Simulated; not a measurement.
# How the smearing shapes the phonons of Tl-Pb-Tl stack of (111) layers, part 2 of 2

Does Tl-Pb-Tl stack of (111) layers have a Kohn anomaly or a soft branch that a wide smearing hides? The first relaxation steps of the session are not shown, so no cell shown is the starting entry, unless a step says so.

DFT PBE, scalar-relativistic, plane waves, PAW.

So far. Step 4 (Wavevectors along a line: Fermi–Dirac smearing of 0.25 …): Against step 3 (now smearing width 0.25 eV), the free energy moves by -42.1 meV an atom.

### 5. Wavevectors along a line: Fermi–Dirac smearing of 0.04 eV

The smearing blurs the Fermi surface that screens the phonons; a Fermi–Dirac width is an electronic temperature.

File input.yaml:

```yaml
crystal:
  lattice:
    - [3.5109365863, 0.0, 0.0]
    - [-1.7554682932, 3.0405602748, 0.0]
    - [0.0, 0.0, 35.231536658]
  atoms:
    - { symbol: Tl, position: [0.0, 0.0, 0.1561952251] }
    - { symbol: Pb, position: [0.3333333333, 0.6666666667, 0.2372273762] }
    - { symbol: Tl, position: [0.6666666667, 0.3333333333, 0.3182595273] }
  periodic: [true, true, false]
kpoints:
  mp_grid: { grid: [15, 15, 1] }
hamiltonian:
  xc: pbe
scf:
  occupations: { method: fermi_dirac, width: 0.04 }
output:
  eigenvalues: true
phonons:
  method: dfpt
  qpoints: [[0, 0, 0], [0.333333333, 0.0, 0.0]]
```

Narrower smearing comes nearer the zero-temperature value but asks more of the mesh.

Command:

```sh
dft run input.yaml --threads 4 --pin off --max-ram 8192MiB --backend cpu --events-out ev --progress --plain --runs-dir out
```

Numbers of over 12 decimals in the logs are rounded to 6 here.

Log:

```text
[...]
Crystal: 3 atoms, lattice volume = 376.104 Å³
Basis set: ecut = 420 eV, 7335 PW (Γ), exchange–correlation on 48×48×480 points (8 copies of the dense FFT grid, shifted against one another)
Bands: 24, of which v1, the nominal top of the filled ones, is band 20 counted from 1 (19 counted from 0)
Symmetry: 12 space group operations
k-points: 27 of 225 (irreducible under 6 space group operations, time reversal used)
[...]
SCF iter   1: F=—  HF=-34794.519360 eV  |F-HF|=—  |Δ(HF+E_count)|=         —  Δρ=1.33e-3  dr2=4.09e-2  ethr=1.77e-3  ⟨swp⟩=11.4  Hψ=4558  notcnv=0
[...]
SCF iter   9: F=-34794.512150 eV  HF=-34794.512150 eV  |F-HF|=1.24e-10  |Δ(HF+E_count)|=   1.22e-9  Δρ=4.64e-8  dr2=8.52e-12  ethr=1.00e-12  ⟨swp⟩=12.6  Hψ=5407  notcnv=0
SCF 1 converged in 9 iterations: F = -34794.512150 eV  dr2 = 8.52e-12
[...]
SCF converged after 9 iterations
Free energy (F): -34794.512150 eV
[...]
Internal energy: -34794.506524 eV  (E = F + TS)
E sigma→0 (E₀):  -34794.509337 eV
Entropy (-TS):   -0.005626 eV (-1.875 meV/atom)
Fermi energy:    -3.518395 eV
[...]
--- Band table (eV; the first three rows and the last of 27) ---
  k-point 0: bands = [... 16 lower, -11.7611, -10.6368, -5.7726, -3.0349, -0.8140 (-0.8151°), -0.0480 (-0.0993°), 0.4591, 1.0104]
  k-point 1: bands = [... 16 lower, -11.6869, -10.5729, -5.6856, -2.9664, -0.7522 (-0.7532°), 0.0215 (-0.0289°), 0.5247, 1.0769]
  k-point 2: bands = [... 16 lower, -11.4620, -10.3800, -5.4290, -2.7765, -0.5827 (-0.5835°), 0.1497, 0.4226, 0.7293]
  k-point 26: bands = [... 16 lower, -7.9386, -7.9386, -4.9231, -4.9231, -4.2497, -2.8334, -2.8334, -2.7818]
  ° read free of the cell's end (the report's vacuum.weakly_bound_levels)
[...]
ASR residual: 2.208e-4 → 0.000e0 eV/Å²; symmetrization residual: 1.860e-4 eV/Å²
[...]
ASR residual per site (eV/Å²): 3.48e-5 2.21e-4 1.29e-4
  Γ frequencies (cm⁻¹): 0.00 0.00 0.00 16.71 16.71 27.31 27.31 45.82 80.15
[...]
--- Phonons (arbitrary-q DFPT): 2 explicit q-points ---
[...]
```

Wall time 2.7 min (4 threads of Intel Xeon 6975P-C (Granite Rapids), shared host); peak memory 4.3 GiB; 10 min of CPU time.

Each wavevector solved by linear response. Table of frequency by |q| along the line; 7 of 9 lines:

| \|q\| along the line (Å⁻¹) | mode 1 (cm⁻¹) | mode 2 (cm⁻¹) | mode 3 (cm⁻¹) | mode 4 (cm⁻¹) | mode 5 (cm⁻¹) | mode 6 (cm⁻¹) | mode 7 (cm⁻¹) |
| --- | --- | --- | --- | --- | --- | --- | --- |
| 0.000 | 0 | 0 | 0 | 16.7 | 16.7 | 27.3 | 27.3 |
| 0.689 | 24.7 | 25.4 | 27.9 | 39.9 | 44.3 | 51.3 | 56.8 |

Against step 3 (now smearing width 0.04 eV), the free energy moves by +4.7 meV an atom.

### 6. Wavevectors along a line: Methfessel–Paxton smearing of 0.2 eV

Each wavevector is solved by itself, so no interpolation smooths a dip of the branch.

Edit input.yaml of step 5 so:

```diff
@@ -15,3 +15,3 @@
 scf:
-  occupations: { method: fermi_dirac, width: 0.04 }
+  occupations: { method: methfessel_paxton, width: 0.2 }
 output:
```

Log:

```text
[...]
Crystal: 3 atoms, lattice volume = 376.104 Å³
Basis set: ecut = 420 eV, 7335 PW (Γ), exchange–correlation on 48×48×480 points (8 copies of the dense FFT grid, shifted against one another)
Bands: 24, of which v1, the nominal top of the filled ones, is band 20 counted from 1 (19 counted from 0)
Symmetry: 12 space group operations
k-points: 27 of 225 (irreducible under 6 space group operations, time reversal used)
[...]
SCF iter   1: F=—  HF=-34794.515065 eV  |F-HF|=—  |Δ(HF+E_count)|=         —  Δρ=1.37e-3  dr2=4.35e-2  ethr=1.77e-3  ⟨swp⟩=11.6  Hψ=9543  notcnv=0
[...]
SCF iter  10: F=-34794.508232 eV  HF=-34794.508232 eV  |F-HF|=2.18e-11  |Δ(HF+E_count)|=  8.00e-10  S|Δr|=    0.00e0  Δρ=2.02e-8  dr2=1.75e-12  ethr=1.00e-12  ⟨swp⟩=20.7  Hψ=6894  notcnv=0
SCF 1 converged in 10 iterations: F = -34794.508232 eV  dr2 = 1.75e-12
[...]
SCF converged after 10 iterations
Stability not checked: this state was not tested for a lower state beside it, because cold or Methfessel-Paxton smearing, or corrected tetrahedra, fill the levels in a way that the test cannot read (fill_not_monotonic; see scf.lower_state_search)
Free energy (F): -34794.508232 eV
[...]
Internal energy: -34794.512305 eV  (E = F + TS)
E sigma→0 (E₀):  -34794.509250 eV
Entropy (-TS):   0.004073 eV (1.358 meV/atom)
Fermi energy:    -3.545190 eV
[...]
--- Band table (eV; the first three rows and the last of 27) ---
  k-point 0: bands = [... 16 lower, -11.7624, -10.6381, -5.7731, -3.0357, -0.8144 (-0.8155°), -0.0483 (-0.0995°), 0.4589, 1.0101, ... 4 higher]
  k-point 1: bands = [... 16 lower, -11.6881, -10.5742, -5.6861, -2.9672, -0.7526 (-0.7536°), 0.0213 (-0.0291°), 0.5245, 1.0766, ... 4 higher]
  k-point 2: bands = [... 16 lower, -11.4633, -10.3813, -5.4295, -2.7773, -0.5831 (-0.5839°), 0.1493 (0.1257°), 0.4220, 0.7291, ... 4 higher]
  k-point 26: bands = [... 16 lower, -7.9401, -7.9401, -4.9242, -4.9242, -4.2504, -2.8350, -2.8350, -2.7833, ... 4 higher]
  ° read free of the cell's end (the report's vacuum.weakly_bound_levels)
[...]
ASR residual: 4.442e-4 → 0.000e0 eV/Å²; symmetrization residual: 3.327e-4 eV/Å²
[...]
ASR residual per site (eV/Å²): 2.92e-4 4.44e-4 2.35e-4
  Γ frequencies (cm⁻¹): 0.00 0.00 0.00 16.62 16.62 27.03 27.03 45.96 80.38
[...]
--- Phonons (arbitrary-q DFPT): 2 explicit q-points ---
[...]
```

Elapsed: 2.9 min, on 4 threads; peak memory 4.6 GiB.

Each wavevector solved by linear response. Frequency against |q| along the line; 7 of 9 lines:

| \|q\| along the line (Å⁻¹) | mode 1 (cm⁻¹) | mode 2 (cm⁻¹) | mode 3 (cm⁻¹) | mode 4 (cm⁻¹) | mode 5 (cm⁻¹) | mode 6 (cm⁻¹) | mode 7 (cm⁻¹) |
| --- | --- | --- | --- | --- | --- | --- | --- |
| 0.000 | 0 | 0 | 0 | 16.6 | 16.6 | 27.0 | 27.0 |
| 0.689 | 24.9 | 25.4 | 27.9 | 40 | 44.2 | 51.4 | 56.7 |

Against step 3 (now occupations Methfessel-Paxton and smearing width 0.2 eV), the free energy moves by +6.0 meV an atom.

### 7. The lowest branch at each setting

Lowest frequency against |q| along the line:

| \|q\| along the line (Å⁻¹) | fermi dirac 0.1 eV, k 15x15x1 (cm⁻¹) | fermi dirac 0.25 eV, k 15x15x1 (cm⁻¹) | fermi dirac 0.04 eV, k 15x15x1 (cm⁻¹) | methfessel paxton 0.2 eV, k 15x15x1 (cm⁻¹) |
| --- | --- | --- | --- | --- |
| 0.000 | 0 | 0 | 0 | 0 |
| 0.689 | 24.0 | 23.3 | 24.7 | 24.9 |

### 8. Results

```yaml
phonon_run_of_the_rows_without_a_label_of_their_own: PBE, k 15×15×1
lowest_branch_at_the_last_solved_point_fermi_dirac_0p1_ev: 24.0 cm⁻¹ at |q| = 0.689 Å⁻¹
lowest_branch_at_the_last_solved_point_fermi_dirac_0p25_ev: 23.3 cm⁻¹ at |q| = 0.689 Å⁻¹
lowest_branch_at_the_last_solved_point_fermi_dirac_0p04_ev: 24.7 cm⁻¹ at |q| = 0.689 Å⁻¹
lowest_branch_at_the_last_solved_point_methfessel_paxton_0p2_ev: 24.9 cm⁻¹ at |q| = 0.689 Å⁻¹
```

No branch softens by more than 4 % of the top frequency as the smearing narrows, so no anomaly that hangs on the smearing shows at these points. The line holds 2 wavevectors, so a narrow dip between them would be missed. Between Fermi–Dirac 0.25 eV and Fermi–Dirac 0.04 eV the largest change, with modes counted by rank of frequency, is in mode 9 at |q| = 0 Å⁻¹, from 75.6 to 80.2 cm⁻¹. Where branches cross, a count by rank can hide a softening. At the narrowest width the k mesh may not resolve the Fermi surface, so part of the change can be mesh noise. Spin–orbit coupling, left out here, matters for Pb and Tl. The structure was built by hand as an ordered model, and its stability against other phases was not tested.

[Logs are printed without paths, hosts, clocks, repeated set-up lines and the standing remarks that a program may print on its own settings, such as how far it seeks lower states.]

[Hosts, paths, dates, database ids (printed as entryN), source tags and the programs' standing remarks are cut or masked in the printed files.]
